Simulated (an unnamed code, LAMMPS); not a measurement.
# Liquid acetonitrile at 293 K (102 atoms): a short ab initio trajectory, part 3 of 3

How do the atoms of liquid acetonitrile at 293 K (102 atoms) move, and what local order do they keep?

unnamed code; Kohn-Sham DFT, PBE+D4, PAW (set soft_2), plane waves.

The cell: 34 C, 17 N and 51 H. The network of contacts between molecules at the start is that of the classical potential that made the cell. The density was typed from a rule of thumb and may lie off the real one at this temperature. The Brillouin zone is sampled at Γ only, in a cell whose shortest periodic width is 11 Å.

So far, density (g/cm³): step 5 (local order late in the run) 0.786.

## 6. Single point at the last frame

The last frame is solved again with fuller output, to read the electronic structure of a thermally displaced geometry.

The input, input.yaml:

```yaml
crystal:
  lattice:
    - [11.38169, 0.0, 0.0]
    - [0.0, 11.38169, 0.0]
    - [0.0, 0.0, 11.38169]
  atoms:
    - { symbol: C, position: [0.20419, 0.27986, 0.762] }
    - { symbol: C, position: [0.32165, 0.28658, 0.70884] }
    - { symbol: "N", position: [0.42423, 0.2818, 0.69439] }
    - { symbol: H, position: [0.20362, 0.24978, 0.85341] }
    - { symbol: H, position: [0.15111, 0.22149, 0.70502] }
    - { symbol: H, position: [0.16261, 0.36729, 0.76626] }
    - { symbol: C, position: [0.02411, 0.57479, 0.53938] }
    - { symbol: C, position: [0.09617, 0.58942, 0.64489] }
    - { symbol: "N", position: [0.16453, 0.58993, 0.72008] }
    - { symbol: H, position: [0.01495, 0.65994, 0.49772] }
    - { symbol: H, position: [0.93843, 0.54685, 0.55804] }
    - { symbol: H, position: [0.05363, 0.51199, 0.4745] }
    - { symbol: C, position: [0.3384, 0.78045, 0.86284] }
    - { symbol: C, position: [0.26986, 0.75773, 0.96719] }
    - { symbol: "N", position: [0.21522, 0.72752, 0.04995] }
    - { symbol: H, position: [0.36085, 0.87231, 0.85132] }
    - { symbol: H, position: [0.28507, 0.75722, 0.78393] }
    - { symbol: H, position: [0.41033, 0.71725, 0.85433] }
    - { symbol: C, position: [0.45672, 0.58242, 0.56901] }
    - { symbol: C, position: [0.40671, 0.53448, 0.46431] }
    - { symbol: "N", position: [0.36633, 0.48961, 0.38025] }
    - { symbol: H, position: [0.53589, 0.63683, 0.55745] }
    - { symbol: H, position: [0.49076, 0.5116, 0.61912] }
    - { symbol: H, position: [0.38287, 0.62436, 0.62066] }
    - { symbol: C, position: [0.90854, 0.29422, 0.89195] }
    - { symbol: C, position: [0.91042, 0.31526, 0.76422] }
    - { symbol: "N", position: [0.92132, 0.35205, 0.669] }
    - { symbol: H, position: [0.90761, 0.19785, 0.91235] }
    - { symbol: H, position: [0.83628, 0.34239, 0.93518] }
    - { symbol: H, position: [0.98818, 0.32315, 0.93523] }
    - { symbol: C, position: [0.4462, 0.3827, 0.1339] }
    - { symbol: C, position: [0.43653, 0.29838, 0.03731] }
    - { symbol: "N", position: [0.43381, 0.23661, 0.95693] }
    - { symbol: H, position: [0.36362, 0.37976, 0.19372] }
    - { symbol: H, position: [0.43635, 0.46975, 0.08798] }
    - { symbol: H, position: [0.52195, 0.3853, 0.18963] }
    - { symbol: C, position: [0.2437, 0.07041, 0.10485] }
    - { symbol: C, position: [0.18062, 0.09168, 0.20847] }
    - { symbol: "N", position: [0.13779, 0.11463, 0.29981] }
    - { symbol: H, position: [0.26516, 0.9797, 0.09444] }
    - { symbol: H, position: [0.32467, 0.11691, 0.11237] }
    - { symbol: H, position: [0.20351, 0.09306, 0.01772] }
    - { symbol: C, position: [0.66621, 0.35726, 0.45804] }
    - { symbol: C, position: [0.6791, 0.23389, 0.4861] }
    - { symbol: "N", position: [0.6891, 0.1375, 0.51741] }
    - { symbol: H, position: [0.57901, 0.38872, 0.49043] }
    - { symbol: H, position: [0.67683, 0.36778, 0.36385] }
    - { symbol: H, position: [0.73805, 0.40864, 0.49064] }
    - { symbol: C, position: [0.81583, 0.06951, 0.21775] }
    - { symbol: C, position: [0.80157, 0.19142, 0.18217] }
    - { symbol: "N", position: [0.78899, 0.29274, 0.16909] }
    - { symbol: H, position: [0.87634, 0.02527, 0.1617] }
    - { symbol: H, position: [0.72516, 0.02239, 0.21292] }
    - { symbol: H, position: [0.84748, 0.06407, 0.31068] }
    - { symbol: C, position: [0.62255, 0.0916, 0.81267] }
    - { symbol: C, position: [0.69352, 0.03387, 0.90469] }
    - { symbol: "N", position: [0.75332, 0.98038, 0.97012] }
    - { symbol: H, position: [0.64688, 0.1901, 0.81442] }
    - { symbol: H, position: [0.52607, 0.09464, 0.8256] }
    - { symbol: H, position: [0.64333, 0.06394, 0.72606] }
    - { symbol: C, position: [0.89788, 0.73422, 0.93247] }
    - { symbol: C, position: [0.86167, 0.72957, 0.81235] }
    - { symbol: "N", position: [0.84499, 0.72844, 0.71184] }
    - { symbol: H, position: [0.82694, 0.75319, 0.99402] }
    - { symbol: H, position: [0.96775, 0.79967, 0.93911] }
    - { symbol: H, position: [0.92619, 0.6446, 0.9527] }
    - { symbol: C, position: [0.96188, 0.01207, 0.612] }
    - { symbol: C, position: [0.99869, 0.99536, 0.73243] }
    - { symbol: "N", position: [0.02259, 0.99554, 0.83289] }
    - { symbol: H, position: [0.99413, 0.94059, 0.55276] }
    - { symbol: H, position: [0.00401, 0.09051, 0.57283] }
    - { symbol: H, position: [0.86488, 0.01376, 0.60693] }
    - { symbol: C, position: [0.41837, 0.07285, 0.49934] }
    - { symbol: C, position: [0.44261, 0.04619, 0.37874] }
    - { symbol: "N", position: [0.45787, 0.02573, 0.27937] }
    - { symbol: H, position: [0.32572, 0.06188, 0.5176] }
    - { symbol: H, position: [0.43216, 0.15885, 0.53312] }
    - { symbol: H, position: [0.46872, 0.01097, 0.55557] }
    [... 18 atom lines left out ...]
    - { symbol: C, position: [0.62467, 0.4471, 0.79879] }
    - { symbol: C, position: [0.59393, 0.53056, 0.8878] }
    - { symbol: "N", position: [0.5644, 0.60327, 0.95013] }
    - { symbol: H, position: [0.56962, 0.36826, 0.79643] }
    - { symbol: H, position: [0.71301, 0.42161, 0.81466] }
    - { symbol: H, position: [0.62567, 0.49035, 0.71678] }
kpoints:
  mp_grid: { grid: [1, 1, 1] }
hamiltonian:
  xc: pbe
  dispersion: d4
scf:
  occupations: { method: fermi_dirac, width: 0.05 }
output:
  forces: true
  stress: true
  populations: true
  dos:
    method: { smearing: { sigma: 0.1 } }
    de: 0.1
    projected: { site_lists: { C: [C], H: [H], "N": ["N"] } }
  eigenvalues: true
  write_density: true
  write_potential: true
  volumetric_format: npy
  elf: true
```

Started as:

```sh
$ dft run input.yaml --threads 4 --pin off --max-ram 8192MiB --backend cpu --events-out ev --progress --plain --runs-dir out
```

Numbers of over 12 decimals in the logs are rounded to 6 here.

Output:

```text
[...]
Crystal: 102 atoms, lattice volume = 1474.417 Å³
Basis set: ecut = 420 eV, 28671 PW (Γ), exchange–correlation on 160×160×160 points (8 copies of the dense FFT grid, shifted against one another)
Bands: 238, of which v1, the nominal top of the filled ones, is band 136 counted from 1 (135 counted from 0)
Symmetry: 1 space group operations
[...]
k-points: 1
[...]
SCF iter   1: F=—  HF=-15870.086900 eV  |F-HF|=—  |Δ(HF+E_count)|=         —  Δρ=3.17e-3  dr2=2.19e-1  ethr=1.77e-3  ⟨swp⟩=6.0  Hψ=1081  notcnv=0  defer=37
[...]
SCF iter  10: F=-15870.121183 eV  HF=-15870.121183 eV  |F-HF|=1.92e-8  |Δ(HF+E_count)|=   4.82e-8  Δρ=1.81e-6  dr2=6.14e-8  ethr=3.68e-11  ⟨swp⟩=19.0  Hψ=2080  notcnv=0
SCF 1 converged in 10 iterations: F = -15870.121183 eV  dr2 = 6.14e-8
[...]
WARN: The input density's exchange-correlation potential varies sharply where the density is thin. Do not read a vacuum level from v_tot or v_xc, or from such a field of the output density. On a cell that repeats whose density bears no net charge and no dipole along the vacuum's axis use v_es (v_loc + v_h of the components); [...]
SCF converged after 10 iterations
Free energy (F): -15870.121183 eV
[...]
Internal energy: -15870.121183 eV  (E = F + TS)
E sigma→0 (E₀):  -15870.121183 eV
Fermi energy:    -0.607819 eV
[...]
--- Forces (eV/Å), atoms counted from 1 ---
  atom   1  C     -0.21054756     0.26629597    -1.08620127
  atom   2  C      1.50653382    -0.31996216     1.49496805
  atom   3  N     -1.88606283     0.32523696    -0.57839954
  atom   4  H      0.53781325    -0.26561474    -0.09081396
  atom   5  H     -0.06093475     0.22297510     0.37289247
  atom   6  H      0.14951124    -0.08137387    -0.32241285
  atom   7  C      0.82040259     1.08224016     0.19265547
  atom   8  C     -0.25725139    -0.97391666    -1.34246780
  atom   9  N      0.27057595     0.20268001     0.60620264
  atom  10  H     -0.06654538     0.40308534    -0.28370784
  atom  11  H     -1.62890929    -0.35811949     0.79094123
  atom  12  H      0.85128469    -0.31927036     0.00843175
  atom  13  C     -0.92380851    -0.61343966    -1.09630003
  atom  14  C     -0.82049330    -0.92163877     1.38046674
[...]
atom 101  H      1.19420069    -0.50031349     0.09507552
  atom 102  H     -0.05388186     0.56558944    -1.30873089
  max |Σ_I F_I| component: 2.93e-5 eV/Å
--- Stress (GPa, compression-positive) ---
       -0.557203       0.063362      -0.093167
        0.063362      -0.055885       0.097137
       -0.093167       0.097137      -1.067973
  P = ⅓ Tr σ = -0.5604 GPa (-5.604 kbar)
--- Band table (eV) ---
[...]
--- Löwdin populations: 102 sites ---
  site symbol       q [e]
     0      C      4.4690
     1      C      3.7576
     2      N      5.2371
[...]
101      H      0.7638
  spilling = 0.015869 (of n_electrons = 272.000000)
```

Elapsed: 12 s, on 4 threads of Arm Neoverse V2, shared host; peak memory 1.4 GiB; 47 s of CPU time.

The program notes that the exchange-correlation potential is rough where the density is thin.

Numbers from this run:

| Quantity | Value |
| --- | --- |
| free energy | -15870.1212 eV |
| free energy per atom | -155.5894 eV/atom |
| SCF cycles | 10 |
| pressure | -0.5604 GPa |
| r.m.s. force component | 0.8581 eV/Å |
| longest force | 5.104 eV/Å |
| Fermi energy | -0.6078 eV |
| gap (highest filled to lowest empty level) | 5.96 eV |
| spilling of the projection | 0.01587 |

Neighbours are counted within 1.34 Å (H-C), 1.85 Å (C-C), 1.62 Å (C-N), the cutoffs taken from the dynamics.

Length of the force by element and coordination:

```
element  coordination  atoms  mean length of the force (eV/Å)  spread  least  most
      C           all     34                             1.71   0.895  0.578  5.10
      C             2     17                             1.81    1.06  0.578  5.10
      C             4     17                             1.61   0.673  0.678  3.22
      H           all     51                            0.855   0.411  0.175  1.85
      N           all     17                             1.50   0.933  0.355  4.01
```

Löwdin charges by element and coordination (they lack the spilled electrons, 0.042 e an atom on average):

```
element  coordination  atoms  mean charge (e)  spread   least    most
      C           all     34           -0.127   0.357  -0.498   0.242
      C             2     17            0.230  0.0106   0.207   0.242
      C             4     17           -0.483  0.0108  -0.498  -0.465
      H           all     51            0.245  0.0113   0.210   0.269
      N           all     17           -0.230  0.0113  -0.255  -0.208
```

Density of states as counts of states in windows of 1 eV (from the Fermi level), total and the larger projections:

```
from (eV)  to (eV)  total   C p   N p   H s   C s  N s
      -18      -17   13.1   1.7   1.4   0.2   4.2  5.4
      -17      -16    0.0   0.0   0.0   0.0   0.0  0.0
      -16      -15    4.1   1.0   0.0   1.0   1.9  0.2
      -15      -14   29.9   7.3   0.0   6.8  14.2  1.1
      -14      -10    0.0   0.0   0.0   0.0   0.0  0.0
      -10       -9    0.2   0.1   0.0   0.0   0.0  0.0
       -9       -8   25.6  14.9   0.5   4.6   4.3  0.9
       -8       -7   19.1  11.8   0.7   4.4   1.5  0.3
       -7       -6   53.0  34.9   2.7  13.9   0.2  0.1
       -6       -5    4.2   2.7   0.3   1.1   0.0  0.0
       -5       -4   37.8   5.9  22.2   0.8   0.3  7.9
       -4       -3   63.2  23.5  32.6   5.3   0.1  1.2
       -3       -2    1.0   0.4   0.5   0.1   0.0  0.0
       -2        2    0.0   0.0   0.0   0.0   0.0  0.0
        2        3    1.7   0.3   0.3   0.4   0.3  0.0
        3        4   40.6  15.3  13.6   6.7   1.2  0.1
        4        5   39.3  13.4  11.1   6.3   1.9  0.2
```

Between -19 and -18 eV lie 21 more states.

The levels nearest the highest filled one (over half full), pooled over k-points and spins:

```
level less the highest filled one (eV)  occupation
                                -0.270           2
                                -0.251           2
                                -0.217           2
                                -0.184           2
                                -0.173           2
                                     0           2
                                  5.96           0
                                  6.11           0
                                  6.17           0
                                  6.29           0
                                  6.31           0
                                  6.36           0
```

ELF in the ac plane at fractional y = 0.368, with atoms of H and N and C within 0.2 Å of it. It is the smooth field of the valence electrons, not physical close to the nuclei.

Values in units of 1e-1, 13 rows by 16 columns, each cell a mean:
```
5.1 2.9 7.7 7.0 2.0 0.7 3.6 3.5 0.9 0.1 0.1 0.1 5.8 9.8 6.8 8.1
4.0 0.3 1.2 0.9 0.2 0.1 0.5 0.4 2.2 4.8 3.3 3.8 2.0 6.3 5.7 5.8
1.1 3.2 9.2 7.5 1.9 2.0 2.0 0.7 6.9 9.8 6.8 8.0 1.6 3.2 6.2 5.1
3.1 2.4 8.8 6.5 4.0 6.1 6.1 4.7 1.8 4.7 2.4 1.5 0.8 5.8 7.5 7.4
5.2 0.3 1.1 0.9 3.1 5.7 5.1 4.8 1.0 0.1 0.1 0.1 0.7 6.3 7.5 8.1
2.2 0.1 0.0 0.0 0.5 0.9 0.7 0.4 1.7 4.9 3.1 3.9 2.3 2.2 7.3 7.0
0.0 0.0 0.0 0.0 0.2 0.5 0.4 0.2 7.1 9.8 5.9 8.0 8.4 1.4 0.4 0.4
0.8 1.8 0.6 0.0 1.2 3.6 2.8 0.4 2.7 6.6 7.3 7.5 3.9 0.6 0.0 0.0
8.8 9.7 5.7 0.4 0.6 2.5 1.9 0.3 0.1 3.4 9.3 8.3 1.6 0.1 0.0 1.4
7.4 8.7 5.0 0.7 0.5 4.4 4.5 3.1 6.0 2.1 1.1 1.5 3.8 4.3 0.9 0.8
1.1 4.4 6.0 4.2 1.5 9.3 9.2 7.1 9.8 7.0 0.4 6.5 9.1 8.5 3.4 0.1
1.9 6.6 7.7 7.1 1.7 3.0 5.7 4.9 5.8 2.4 0.3 5.4 7.9 6.4 1.9 0.0
1.0 6.1 6.7 7.8 3.5 1.0 5.2 6.2 2.5 0.2 0.0 0.5 0.9 1.9 1.0 1.1
```
Columns run along a (11.4 Å), rows up along c (11.4 Å). Atoms in or near the plane, at fractional coordinates: H at (0.16, 0.77), N at (0.92, 0.67), C at (0.45, 0.13), H at (0.36, 0.19), H at (0.52, 0.19), C at (0.67, 0.46), H at (0.68, 0.36), H at (0.08, 0.30), H at (0.57, 0.80).

Valence density in the ac plane at fractional y = 0.368, with atoms of H and N and C within 0.2 Å of it. It is the smooth field of the valence electrons, not physical close to the nuclei.

Ten steps, logarithmic in the rise over the least value, from '0' (0.0 e/Å³) to '9' (3.3 e/Å³), each cell a mean:
```
32246764211123332100000013454444
42123332100012211100000013666555
32111111000000111122222123455554
21012332100000012455544322345553
21125654321111113687654422245654
31136875433333223566543222357775
42124654444444432233321111358986
42112222334444432111100001368997
42000001122333321000000001358997
21000000011111111011111111135664
10000000000000001234444331112221
00000000000000002467777653100000
00000000000000002478888763100000
00000000001111001356888642100000
01111000001111000124788531000000
13442100001111000013577420000000
25775210001111000001233210000000
25665321011232222210011122110000
13455431114665556531001244421000
12356643124788888742002355532000
02467764223578887531001345431000
02468875312367876420001233321000
12469986411356764210000011110000
12368996411245543100000001121111
```
Columns run along a (11.4 Å), rows up along c (11.4 Å). Atoms in or near the plane, at fractional coordinates: H at (0.16, 0.77), N at (0.92, 0.67), C at (0.45, 0.13), H at (0.36, 0.19), H at (0.52, 0.19), C at (0.67, 0.46), H at (0.68, 0.36), H at (0.08, 0.30), H at (0.57, 0.80).

Mean Löwdin charges: C -0.13, H +0.25, N -0.23 e (they miss 1.6 % of the electrons, so they add up to more than the cell's charge).

A closer look about C92, which bears the longest force: 10 atoms, nearest first, numbered in the order of the input, with positions taken from that point.

```
atom      x      y      z  distance (Å)  bonds  Löwdin charge (e)     Fx     Fy  Fz (eV/Å)
 C92   0.00   0.00   0.00          0.00      2               0.21   2.32   0.18       4.54
 N93   0.46   0.09   1.11          1.20      1              -0.24  -1.64  -0.37      -3.65
 C91  -0.47  -0.06  -1.33          1.41      4              -0.46  -1.28   0.16      -1.31
 H95  -1.27   0.75  -1.41          2.04      1               0.24   0.72  -0.68      -0.29
 H96  -0.94  -1.04  -1.58          2.11      1               0.24   0.27   0.52       0.16
 H94   0.33   0.12  -2.08          2.12      1               0.25  -0.40   0.01       0.44
 H76   1.16   2.63   0.55          2.93      1               0.25  -0.58  -0.55      -0.07
 H70  -2.61   1.25   0.95          3.05      1               0.23  -0.31   0.11       0.63
 H10  -2.38  -1.94   0.32          3.08      1               0.24  -0.07   0.40      -0.28
 H24   1.81  -2.35   1.72          3.43      1               0.25   0.95  -0.08      -0.39
```

The column of bonds counts only the pairs H-C within 1.34 Å, C-C within 1.85 Å, C-N within 1.62 Å; other neighbours, such as metal atoms beside each other in a compound, aren't counted, and periodic images can show an atom twice.

## 7. Summary of results

| Quantity | Value |
| --- | --- |
| mean temperature, second half | 272 K |
| temperature swing, second half | 12.96 K |
| slope of the conserved energy against time, by least squares | -0.1227 meV/atom/ps |
| free energy per atom | -155.5894 eV/atom |
| pressure | -0.5604 GPa |
| r.m.s. force component | 0.8581 eV/Å |
| gap (highest filled to lowest empty level) | 5.96 eV |
| wall time of the 3 DFT runs | 42 min |

**Reading.** Over the second half of 277 fs the temperature averages 272 K with swings of 13 K r.m.s. The conserved energy stays within 0.079 meV/atom, peak to peak. The run spans 0.28 ps, too short for its means to be equilibrium values. With the cutoffs above, 50 % of C atoms have 2 and as many 4, all H atoms have 1 and all N atoms have 1 bonded neighbour. Between filled and empty levels lie 5.96 eV (at Γ alone); a semilocal functional tends to put such gaps too low. In a disordered cell it changes from sample to sample and from frame to frame.

What to keep in mind: The network of contacts between molecules at the start is that of the classical potential that made the cell; DFT moved the atoms only locally, and no bond changed. The pressure of a single frame lacks the kinetic term, about 0.26 GPa here.

[Logs are printed without paths, hosts, clocks, repeated set-up lines and the standing remarks that a program may print on its own settings, such as how far it seeks lower states.]

[Hosts, paths, dates, database ids (printed as entryN), source tags and the programs' standing remarks are cut or masked in the printed files.]
